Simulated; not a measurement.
# GeCl2 (built on the sites of a database entry of GeI2): following an unstable mode, part 2 of 2

Wanted: the energy along a soft mode of GeCl2 (built on the sites of a database entry of GeI2) and the structure at the end.

DFT PBEsol, scalar-relativistic, plane waves, PAW.

So far. Step 4 (The mode frozen in, largest atomic shift 0.32 Å): The run ends at a pressure of 0.55 GPa, with forces up to 0.23 eV/Å. Step 5 (Energy along the mode, all amplitudes (two of the runs …): The lowest of the steps tried is at 0.32 Å, 2.50 meV/atom below the parent; the bottom of the well need not coincide with a step.

The structure was built from a prototype and need not be the compound's stable phase.

### Step 6. Relaxing from the distorted cell

Starting from the lowest point found, all atoms and the cell are let go, so that strain and other modes of the same symmetry can join in.

File input.yaml:

```yaml
crystal:
  lattice:
    - [-3.7024191924, -3.0466e-06, 0.0]
    - [0.0, 0.0, -7.3641441205]
    - [-1.851201681, -9.6191687515, 0.0]
  atoms:
    - { symbol: Ge, position: [0.3027502547, 0.0, 0.3333333333] }
    - { symbol: Ge, position: [0.0231665215, 0.0, 0.0] }
    - { symbol: Ge, position: [0.6740821144, 0.0, 0.6666666667] }
    - { symbol: Cl, position: [0.7652401916, 0.7784488143, 0.4444444444] }
    - { symbol: Cl, position: [0.3705516003, 0.7784488143, 0.1111111111] }
    - { symbol: Cl, position: [0.1975410866, 0.7784488143, 0.7777777778] }
    - { symbol: Cl, position: [0.7652401916, 0.2215511857, 0.4444444444] }
    - { symbol: Cl, position: [0.3705516003, 0.2215511857, 0.1111111111] }
    - { symbol: Cl, position: [0.1975410866, 0.2215511857, 0.7777777778] }
kpoints:
  mp_grid: { grid: [6, 4, 6] }
hamiltonian:
  xc: pbesol
scf:
  occupations: { method: fixed }
output:
  forces: true
  stress: true
  eigenvalues: true
relax:
  adjacent_minimum: "off"
  f_tol: 0.002
  max_steps: 120
  cell: { stress_tol: 0.03 }
```

The run is started by

```
> dft run input.yaml --threads 4 --pin off --max-ram 7168MiB --backend cpu --events-out ev --progress --plain --runs-dir out
```

Numbers of over 12 decimals in the logs are rounded to 6 here.

What it wrote:

```text
[...]
Crystal: 9 atoms, lattice volume = 262.268 Å³
Basis set: ecut = 420 eV, 5139 PW (Γ), exchange–correlation on 50×100×144 points (8 copies of the dense FFT grid, shifted against one another)
Bands: 51, of which v1, the nominal top of the filled ones, is band 42 counted from 1 (41 counted from 0)
Symmetry: 2 space group operations
[...]
k-points: 60 of 144 (time reversal used)
[...]
SCF iter   1: F=—  HF=-19131.133092 eV  |F-HF|=—  |Δ(HF+E_count)|=         —  Δρ=4.75e-3  dr2=9.60e-2  ethr=1.77e-3  ⟨swp⟩=5.0  Hψ=10572  notcnv=0  defer=391
[...]
SCF iter   8: F=-19131.107482 eV  HF=-19131.107482 eV  |F-HF|=3.75e-9  |Δ(HF+E_count)|=   2.42e-7  Δρ=2.23e-6  dr2=2.47e-8  ethr=1.19e-10  ⟨swp⟩=11.2  Hψ=14117  notcnv=0
SCF 1 converged in 8 iterations: F = -19131.107482 eV  dr2 = 2.47e-8
[...]
relax step   1: F+E_penalty+E_count = -19131.10748197 eV  Δ(F+E_penalty+E_count) = +0.000e0 eV  max|allowed force component| = 1.790e-1 eV/Å  Δτ_max = 0.0000 Å  P = +0.550 GPa  Ω = 262.268 Å³  (8 SCF iters, dr2 threshold 1.00e-7 eV, accepted)
Crystal: 9 atoms, lattice volume = 268.675 Å³
Basis set: ecut = 420 eV, 5267 PW (Γ), exchange–correlation on 50×100×144 points (8 copies of the dense FFT grid, shifted against one another)
[...]
iter 1 solved again at ethr=1.19e-4 eV; its pass at ethr=3.10e-3 eV (dr2=9.96e-2 eV) is discarded
[...]
SCF iter   7: F=-19131.143283 eV  HF=-19131.143282 eV  |F-HF|=3.82e-7  |Δ(HF+E_count)|=   3.60e-6  Δρ=7.14e-6  dr2=3.19e-7  ethr=1.07e-9  ⟨swp⟩=10.0  Hψ=14717  notcnv=0
SCF 2 converged in 7 iterations: F = -19131.143283 eV  dr2 = 3.19e-7
relax step   2: F+E_penalty+E_count = -19131.14328287 eV  Δ(F+E_penalty+E_count) = -3.580e-2 eV  max|allowed force component| = 9.915e-2 eV/Å  Δτ_max = 0.1162 Å  P = -0.179 GPa  Ω = 268.675 Å³  energy of the carried Pulay correction = -2.968e-4 eV  (7 SCF iters, dr2 threshold 9.00e-7 eV, accepted)
Crystal: 9 atoms, lattice volume = 268.151 Å³
Basis set: ecut = 420 eV, 5271 PW (Γ), exchange–correlation on 50×100×144 points (8 copies of the dense FFT grid, shifted against one another)
[...]
SCF iter   6: F=-19131.153532 eV  HF=-19131.153532 eV  |F-HF|=1.12e-7  |Δ(HF+E_count)|=   5.81e-7  Δρ=1.02e-5  dr2=4.40e-7  ethr=7.31e-10  ⟨swp⟩=10.5  Hψ=14609  notcnv=0
SCF 3 converged in 6 iterations: F = -19131.153532 eV  dr2 = 4.40e-7
[...]
relax step   3: F+E_penalty+E_count = -19131.15353220 eV  Δ(F+E_penalty+E_count) = -1.025e-2 eV  max|allowed force component| = 1.646e-1 eV/Å  Δτ_max = 0.0784 Å  P = -0.271 GPa  Ω = 268.151 Å³  energy of the carried Pulay correction = -2.728e-4 eV  (6 SCF iters, dr2 threshold 6.14e-7 eV, accepted)
[... from here on, the SCF cycles and remarks between the steps are left out ...]
relax step   4: F+E_penalty+E_count = -19131.17746227 eV  Δ(F+E_penalty+E_count) = -2.393e-2 eV  max|allowed force component| = 2.501e-1 eV/Å  Δτ_max = 0.1950 Å  P = -0.260 GPa  Ω = 267.755 Å³  energy of the carried Pulay correction = -2.546e-4 eV  (7 SCF iters, dr2 threshold 9.00e-7 eV, accepted)
relax step   5: F+E_penalty+E_count = -19131.19286879 eV  Δ(F+E_penalty+E_count) = -1.541e-2 eV  max|allowed force component| = 2.133e-1 eV/Å  Δτ_max = 0.1957 Å  P = -0.201 GPa  Ω = 268.027 Å³  energy of the carried Pulay correction = -2.671e-4 eV  (7 SCF iters, dr2 threshold 9.00e-7 eV, accepted)
relax step   6: F+E_penalty+E_count = -19131.20506673 eV  Δ(F+E_penalty+E_count) = -1.220e-2 eV  max|allowed force component| = 1.129e-1 eV/Å  Δτ_max = 0.0577 Å  P = -0.015 GPa  Ω = 268.445 Å³  energy of the carried Pulay correction = -2.862e-4 eV  (7 SCF iters, dr2 threshold 9.00e-7 eV, accepted)
relax step   7: F+E_penalty+E_count = -19131.20778477 eV  Δ(F+E_penalty+E_count) = -2.718e-3 eV  max|allowed force component| = 3.101e-1 eV/Å  Δτ_max = 0.1027 Å  P = +0.054 GPa  Ω = 269.781 Å³  energy of the carried Pulay correction = -3.473e-4 eV  (7 SCF iters, dr2 threshold 7.96e-7 eV, accepted)
relax step   8: F+E_penalty+E_count = -19131.23126143 eV  Δ(F+E_penalty+E_count) = -2.348e-2 eV  max|allowed force component| = 2.957e-1 eV/Å  Δτ_max = 0.1184 Å  P = +0.310 GPa  Ω = 272.006 Å³  energy of the carried Pulay correction = -4.482e-4 eV  (6 SCF iters, dr2 threshold 9.00e-7 eV, accepted)
relax step   9: F+E_penalty+E_count = -19131.27575388 eV  Δ(F+E_penalty+E_count) = -4.449e-2 eV  max|allowed force component| = 1.313e-1 eV/Å  Δτ_max = 0.1959 Å  P = +0.181 GPa  Ω = 276.182 Å³  energy of the carried Pulay correction = -6.355e-4 eV  (8 SCF iters, dr2 threshold 9.00e-7 eV, accepted)
relax step  10: F+E_penalty+E_count = -19131.28777401 eV  Δ(F+E_penalty+E_count) = -1.202e-2 eV  max|allowed force component| = 7.561e-2 eV/Å  Δτ_max = 0.1604 Å  P = +0.099 GPa  Ω = 285.845 Å³  energy of the carried Pulay correction = -1.058e-3 eV  (7 SCF iters, dr2 threshold 9.00e-7 eV, accepted)
relax step  11: F+E_penalty+E_count = -19131.14321704 eV  Δ(F+E_penalty+E_count) = +1.446e-1 eV  max|allowed force component| = 5.911e-1 eV/Å  Δτ_max = 0.1975 Å  P = -1.290 GPa  Ω = 293.645 Å³  energy of the carried Pulay correction = -1.388e-3 eV  (8 SCF iters, dr2 threshold 3.57e-7 eV, rejected (line search))
relax step  12: F+E_penalty+E_count = -19131.29370513 eV  Δ(F+E_penalty+E_count) = -5.931e-3 eV  max|allowed force component| = 3.188e-2 eV/Å  Δτ_max = 0.0578 Å  P = +0.029 GPa  Ω = 282.779 Å³  energy of the carried Pulay correction = -9.255e-4 eV  (13 SCF iters, accepted)
relax step  13: F+E_penalty+E_count = -19131.29062743 eV  Δ(F+E_penalty+E_count) = +3.078e-3 eV  max|allowed force component| = 1.292e-1 eV/Å  Δτ_max = 0.0956 Å  P = -0.160 GPa  Ω = 277.350 Å³  energy of the carried Pulay correction = -6.874e-4 eV  (8 SCF iters, dr2 threshold 6.35e-8 eV, rejected (line search))
relax step  14: F+E_penalty+E_count = -19131.29465257 eV  Δ(F+E_penalty+E_count) = -9.474e-4 eV  max|allowed force component| = 2.550e-2 eV/Å  Δτ_max = 0.0466 Å  P = -0.009 GPa  Ω = 279.621 Å³  energy of the carried Pulay correction = -7.876e-4 eV  (11 SCF iters, accepted)
relax step  15: F+E_penalty+E_count = -19131.29572503 eV  Δ(F+E_penalty+E_count) = -1.072e-3 eV  max|allowed force component| = 2.032e-2 eV/Å  Δτ_max = 0.0294 Å  P = -0.020 GPa  Ω = 278.766 Å³  energy of the carried Pulay correction = -7.500e-4 eV  (7 SCF iters, dr2 threshold 4.06e-8 eV, accepted)
[...]
relax step  27: F+E_penalty+E_count = -19131.30225439 eV  Δ(F+E_penalty+E_count) = -5.537e-3 eV  max|allowed force component| = 6.594e-4 eV/Å  Δτ_max = 0.0000 Å  P = +0.044 GPa  Ω = 276.623 Å³  stress off target by 1.14e-1 GPa  SCF on the basis re-selected at this cell (its energy is not comparable with the rows above)  (10 SCF iters)
relax step  28: F+E_penalty+E_count = -19131.30265896 eV  Δ(F+E_penalty+E_count) = -4.046e-4 eV  max|allowed force component| = 7.036e-3 eV/Å  Δτ_max = 0.0021 Å  P = +0.027 GPa  Ω = 276.986 Å³  energy of the carried Pulay correction = -1.879e-5 eV  (5 SCF iters, dr2 threshold 3.27e-8 eV, accepted)
relax step  29: F+E_penalty+E_count = -19131.30305911 eV  Δ(F+E_penalty+E_count) = -4.001e-4 eV  max|allowed force component| = 1.817e-2 eV/Å  Δτ_max = 0.0095 Å  P = -0.013 GPa  Ω = 277.708 Å³  energy of the carried Pulay correction = -5.702e-5 eV  (7 SCF iters, dr2 threshold 1.29e-8 eV, accepted)
relax step  30: F+E_penalty+E_count = -19131.30369860 eV  Δ(F+E_penalty+E_count) = -6.395e-4 eV  max|allowed force component| = 1.445e-2 eV/Å  Δτ_max = 0.0157 Å  P = +0.023 GPa  Ω = 278.696 Å³  energy of the carried Pulay correction = -1.119e-4 eV  (7 SCF iters, dr2 threshold 2.06e-8 eV, accepted)
relax step  31: F+E_penalty+E_count = -19131.30393128 eV  Δ(F+E_penalty+E_count) = -2.327e-4 eV  max|allowed force component| = 4.898e-3 eV/Å  Δτ_max = 0.0170 Å  P = +0.010 GPa  Ω = 279.662 Å³  energy of the carried Pulay correction = -1.679e-4 eV  (7 SCF iters, dr2 threshold 1.30e-8 eV, accepted)
relax step  32: F+E_penalty+E_count = -19131.30396152 eV  Δ(F+E_penalty+E_count) = -3.024e-5 eV  max|allowed force component| = 1.023e-2 eV/Å  Δτ_max = 0.0080 Å  P = -0.011 GPa  Ω = 280.505 Å³  energy of the carried Pulay correction = -2.180e-4 eV  (8 SCF iters, dr2 threshold 2.54e-9 eV, accepted)
relax step  33: F+E_penalty+E_count = -19131.30396602 eV  Δ(F+E_penalty+E_count) = -4.502e-6 eV  max|allowed force component| = 1.266e-2 eV/Å  Δτ_max = 0.0182 Å  P = -0.022 GPa  Ω = 282.033 Å³  energy of the carried Pulay correction = -3.140e-4 eV  (8 SCF iters, dr2 threshold 6.54e-9 eV, accepted)
relax step  34: F+E_penalty+E_count = -19131.30393348 eV  Δ(F+E_penalty+E_count) = +3.254e-5 eV  max|allowed force component| = 2.822e-2 eV/Å  Δτ_max = 0.0196 Å  P = -0.012 GPa  Ω = 282.274 Å³  energy of the carried Pulay correction = -3.302e-4 eV  (8 SCF iters, dr2 threshold 1.00e-8 eV, rejected (line search))
relax step  35: F+E_penalty+E_count = -19131.30411748 eV  Δ(F+E_penalty+E_count) = -1.515e-4 eV  max|allowed force component| = 1.922e-2 eV/Å  Δτ_max = 0.0095 Å  P = +0.007 GPa  Ω = 281.616 Å³  energy of the carried Pulay correction = -2.875e-4 eV  (10 SCF iters, accepted)
relax step  36: F+E_penalty+E_count = -19131.30414933 eV  Δ(F+E_penalty+E_count) = -3.184e-5 eV  max|allowed force component| = 2.137e-2 eV/Å  Δτ_max = 0.0268 Å  P = -0.045 GPa  Ω = 281.988 Å³  energy of the carried Pulay correction = -3.110e-4 eV  (7 SCF iters, dr2 threshold 2.31e-8 eV, accepted)
relax step  37: F+E_penalty+E_count = -19131.30457186 eV  Δ(F+E_penalty+E_count) = -4.225e-4 eV  max|allowed force component| = 5.881e-3 eV/Å  Δτ_max = 0.0118 Å  P = -0.015 GPa  Ω = 279.936 Å³  energy of the carried Pulay correction = -1.842e-4 eV  (7 SCF iters, dr2 threshold 2.85e-8 eV, accepted)
relax step  38: F+E_penalty+E_count = -19131.30465509 eV  Δ(F+E_penalty+E_count) = -8.323e-5 eV  max|allowed force component| = 2.370e-3 eV/Å  Δτ_max = 0.0064 Å  P = -0.002 GPa  Ω = 280.010 Å³  energy of the carried Pulay correction = -1.888e-4 eV  (7 SCF iters, dr2 threshold 2.51e-9 eV, accepted)
relax step  39: F+E_penalty+E_count = -19131.30466652 eV  Δ(F+E_penalty+E_count) = -1.143e-5 eV  max|allowed force component| = 1.523e-3 eV/Å  Δτ_max = 0.0060 Å  P = +0.003 GPa  Ω = 280.119 Å³  energy of the carried Pulay correction = -1.955e-4 eV  (8 SCF iters, dr2 threshold 3.51e-10 eV, accepted)
relax step  40: F+E_penalty+E_count = -19131.30468199 eV  Δ(F+E_penalty+E_count) = -1.547e-5 eV  max|allowed force component| = 3.214e-3 eV/Å  Δτ_max = 0.0063 Å  P = +0.008 GPa  Ω = 280.010 Å³  energy of the carried Pulay correction = -1.892e-4 eV  (9 SCF iters, accepted)
relax step  41: F+E_penalty+E_count = -19131.30469289 eV  Δ(F+E_penalty+E_count) = -1.090e-5 eV  max|allowed force component| = 1.104e-3 eV/Å  Δτ_max = 0.0034 Å  P = +0.003 GPa  Ω = 279.945 Å³  energy of the carried Pulay correction = -1.853e-4 eV  (7 SCF iters, dr2 threshold 6.46e-10 eV, accepted)
[...]
SCF iter   9: F=-19131.304891 eV  HF=-19131.304891 eV  |F-HF|=7.28e-12  |Δ(HF+E_count)|=  2.51e-10  Δρ=2.21e-8  dr2=3.20e-12  ethr=1.00e-12  ⟨swp⟩=11.3  Hψ=14413  notcnv=0
SCF 42 converged in 9 iterations: F = -19131.304891 eV  dr2 = 3.20e-12
relax step  42: F+E_penalty+E_count = -19131.30489107 eV  Δ(F+E_penalty+E_count) = -1.982e-4 eV  max|allowed force component| = 1.106e-3 eV/Å  Δτ_max = 0.0000 Å  P = +0.003 GPa  Ω = 279.945 Å³  stress off target by 7.44e-3 GPa  SCF on the basis re-selected at this cell (its energy is not comparable with the rows above)  (9 SCF iters)
[...]
SCF converged after 9 iterations
Free energy (F): -19131.304891 eV
[...]
Internal energy: -19131.304891 eV  (E = F + TS)
E sigma→0 (E₀):  -19131.304891 eV
Fermi energy:    1.172536 eV
[...]
--- Forces (eV/Å), atoms counted from 1 ---
  atom   1  Ge     0.00051231     0.00048412     0.00000000
  atom   2  Ge    -0.00041126    -0.00031069     0.00000000
  atom   3  Ge    -0.00013429    -0.00031541     0.00000000
  atom   4  Cl    -0.00013859    -0.00008075    -0.00015980
  atom   5  Cl     0.00001372    -0.00095454     0.00073305
  atom   6  Cl     0.00014131     0.00110627     0.00099438
  atom   7  Cl    -0.00013859    -0.00008075     0.00015980
  atom   8  Cl     0.00001372    -0.00095454    -0.00073305
  atom   9  Cl     0.00014131     0.00110627    -0.00099438
  max |Σ_I F_I| component: 3.50e-7 eV/Å
--- Stress (GPa, compression-positive) ---
        0.000311       0.002233       0.000000
        0.002233       0.006736       0.000000
        0.000000       0.000000       0.000974
  P = ⅓ Tr σ = 0.0027 GPa (0.027 kbar)
--- Band table (eV; the first three rows and the last of 60) ---
  k-point 0: bands = [... 38 lower, 0.3388, 0.4880, 0.7096, 1.0461, 4.2798, 4.4032, 4.8123, 4.8289, ... 5 higher]
  k-point 1: bands = [... 38 lower, 0.3359, 0.4143, 0.6855, 1.0178, 4.3780, 4.4927, 4.8662, 4.9464, ... 5 higher]
  k-point 2: bands = [... 38 lower, 0.3888, 0.4553, 0.6722, 0.9558, 4.6057, 4.7267, 4.9731, 5.2322, ... 5 higher]
  k-point 59: bands = [... 38 lower, 0.0729, 0.4294, 0.6957, 1.1524, 4.2067, 4.4755, 4.5801, 5.0160, ... 5 higher]
--- Relaxed structure (40 steps of the walk, 33 accepted, 2 SCFs on fresh bases) ---
  F+E_penalty+E_count = -19131.30489107 eV   max|allowed force component| = 1.106e-3 eV/Å   (the final SCF, on the basis selected at the relaxed cell)
  cell:  # Å, volume = 279.9449 Å³
    - [-3.898673, -0.376858, 1.8427267431677768e-17]
    - [3.6651927436533896e-17, 8.321879988746629e-17, -7.303925]
    - [-2.928427, -10.114109, 1.17915371411592e-16]
  atoms:
    - { symbol: Ge, position: [0.219582, 5.72069338144942e-18, 0.285747] }
    - { symbol: Ge, position: [-0.015817, 2.962710505095864e-18, -0.037136] }
    - { symbol: Ge, position: [0.863402, -1.0101871200143269e-17, 0.641039] }
    - { symbol: Cl, position: [0.825873, 0.783714, 0.462873] }
    - { symbol: Cl, position: [0.069978, 0.780158, 0.130156] }
    - { symbol: Cl, position: [0.403897, 0.780074, 0.795479] }
    - { symbol: Cl, position: [0.825873, 0.216286, 0.462873] }
    - { symbol: Cl, position: [0.069978, 0.219842, 0.130156] }
    - { symbol: Cl, position: [0.403897, 0.219926, 0.795479] }
```

Elapsed: 17 min, on 4 threads of Arm Neoverse V1, shared host; peak memory 1.1 GiB; 67 min of CPU time.

The steps of the relaxation (22 of 42):

```csv
step,energy less that of the first step (eV),largest force component (eV/Å),pressure (GPa),volume (Å³)
1,0.0000,0.1790,0.55,262.27
3,-0.0461,0.1646,-0.27,268.15
5,-0.0854,0.2133,-0.20,268.03
7,-0.1003,0.3101,0.05,269.78
9,-0.1683,0.1313,0.18,276.18
11,-0.0357,0.5911,-1.29,293.65
13,-0.1831,0.1292,-0.16,277.35
15,-0.1882,0.0203,-0.02,278.77
17,-0.1888,0.0091,0.00,277.66
19,-0.1882,0.0519,0.04,276.12
21,-0.1891,0.0146,0.03,277.03
22,-0.1892,0.0023,0.00,276.86
24,-0.1892,0.0033,0.00,276.69
26,-0.1892,0.0011,0.00,276.62
28,-0.1952,0.0070,0.03,276.99
30,-0.1962,0.0144,0.02,278.70
32,-0.1965,0.0102,-0.01,280.50
34,-0.1965,0.0282,-0.01,282.27
36,-0.1967,0.0214,-0.05,281.99
38,-0.1972,0.0024,0.00,280.01
40,-0.1972,0.0032,0.01,280.01
42*,-0.1974,0.0011,0.00,279.94
```

Relaxation steps marked * repeat the geometry before them on a plane-wave basis chosen anew for their cell, so energy and pressure can jump there. Other such steps can lie between the rows shown. Relaxation steps 11, 13, 19, 21, 23, 25, 34 were tried and not accepted.

The run keeps the 2 symmetry operations that it works with, so distortions that break them were not tested.

```
     cell as run  before   after   change
           a (Å)   3.702   3.917   +5.8 %
           b (Å)   7.364   7.304   -0.8 %
           c (Å)   9.796  10.530   +7.5 %
           β (°)   79.11   68.33  -13.6 %
volume (Å³/atom)   29.14   31.10   +6.7 %
```

The atoms that moved most (Å, as changes of fractional coordinates times the final cell):

```csv
atom,dx,dy,dz,length
Cl8,1.116,-0.079,0.012,1.119
Cl5,1.116,-0.079,-0.012,1.119
Cl6,-0.856,-0.257,-0.012,0.894
Cl9,-0.856,-0.257,0.012,0.894
Ge1,0.464,0.513,0.000,0.691
Ge3,-0.663,0.188,0.000,0.689
Ge2,0.261,0.390,0.000,0.469
Cl4,-0.290,-0.209,-0.038,0.360
```

The relaxed structure:

```xyz
9
Lattice="-3.8987 -0.3769 0.0000 0.0000 0.0000 -7.3039 -2.9284 -10.1141 0.0000" Properties=species:S:1:pos:R:3 pbc="T T T"
Ge   -1.6929   -2.9728    0.0000
Ge    0.1704    0.3816    0.0000
Ge   -5.2434   -6.8089    0.0000
Cl   -4.5753   -4.9928   -5.7242
Cl   -0.6540   -1.3428   -5.6982
Cl   -3.9042   -8.1978   -5.6976
Cl   -4.5753   -4.9928   -1.5797
Cl   -0.6540   -1.3428   -1.6057
Cl   -3.9042   -8.1978   -1.6063
```

This step gave:

| Item | Value |
| --- | --- |
| pressure | 0.002674 GPa |
| gap on the k-mesh | 2.696 eV |
| volume per atom | 31.10 Å³ |

The distorted start has space group Pm; the relaxation ends in Pm.

### Step 7. The phases reached

The phases reached along the modes that were followed are set side by side.

Energies are those of the first relaxation, on the mesh of the frozen mode; space group, volume and gap are those of the last relaxation. Phases, by row:

```csv
mode frozen in,space group,energy from parent (meV/atom),volume (Å³/atom),gap on mesh (eV),lowest zone-centre optical mode (cm⁻¹),largest shift (Å)
parent,P-6m2,0,29.14,2.638,–,–
"q = (0.333, 0.333, 0), 117i cm⁻¹",P-3m1,-102.1,32.22,2.348,–,1.188
"q = (0, 0.333, 0), 44i cm⁻¹",Pm,-24.44,31.1,2.696,–,1.405
```

### Step 8. Results

```json
{
 "unstable mode of the parent": "q = (0, 0.333, 0), 44i cm⁻¹",
 "depth at the lowest point sampled": "2.50 meV/atom",
 "largest atomic shift at that point": "0.32 Å",
 "space group reached (within 0.01 Å)": "Pm",
 "energy gained over the parent (first relaxation, on the mesh of the frozen mode)": "24.4 meV/atom",
 "volume per atom, phase reached": "31.1 Å³",
 "gap on the k-mesh, phase reached": "2.70 eV"
}
```

In words: Along this mode the structure falls into Pm, 24.4 meV/atom below the parent. At the parent's cell the well is 2.502 meV/atom deep on the steps tried, with its lowest point at a shift of 0.32 Å. Relaxing atoms and cell changes the gain by +21.93 meV/atom against the lowest step (energies at zero smearing). Most of the total comes from this relaxation. The modes of the phase reached were not computed on this path. Of the 2 patterns followed to their end from this parent, this one ends 77.7 meV/atom above the lowest, P-3m1. Each path keeps the symmetry of its pattern, so a lower phase may lie along a pattern not tried. The q mesh is too sparse to interpolate, so only the solved wavevectors are given. The program warns that the interpolation holds no quadrupole term, so branches close to Γ can be off in this crystal. The starting cell was built on a prototype and not taken from a measurement, so the phase need not exist.

[Logs are printed without paths, hosts, clocks, repeated set-up lines and the standing remarks that a program may print on its own settings, such as how far it seeks lower states.]

[Hosts, paths, dates, database ids (printed as entryN), source tags and the programs' standing remarks are cut or masked in the printed files.]
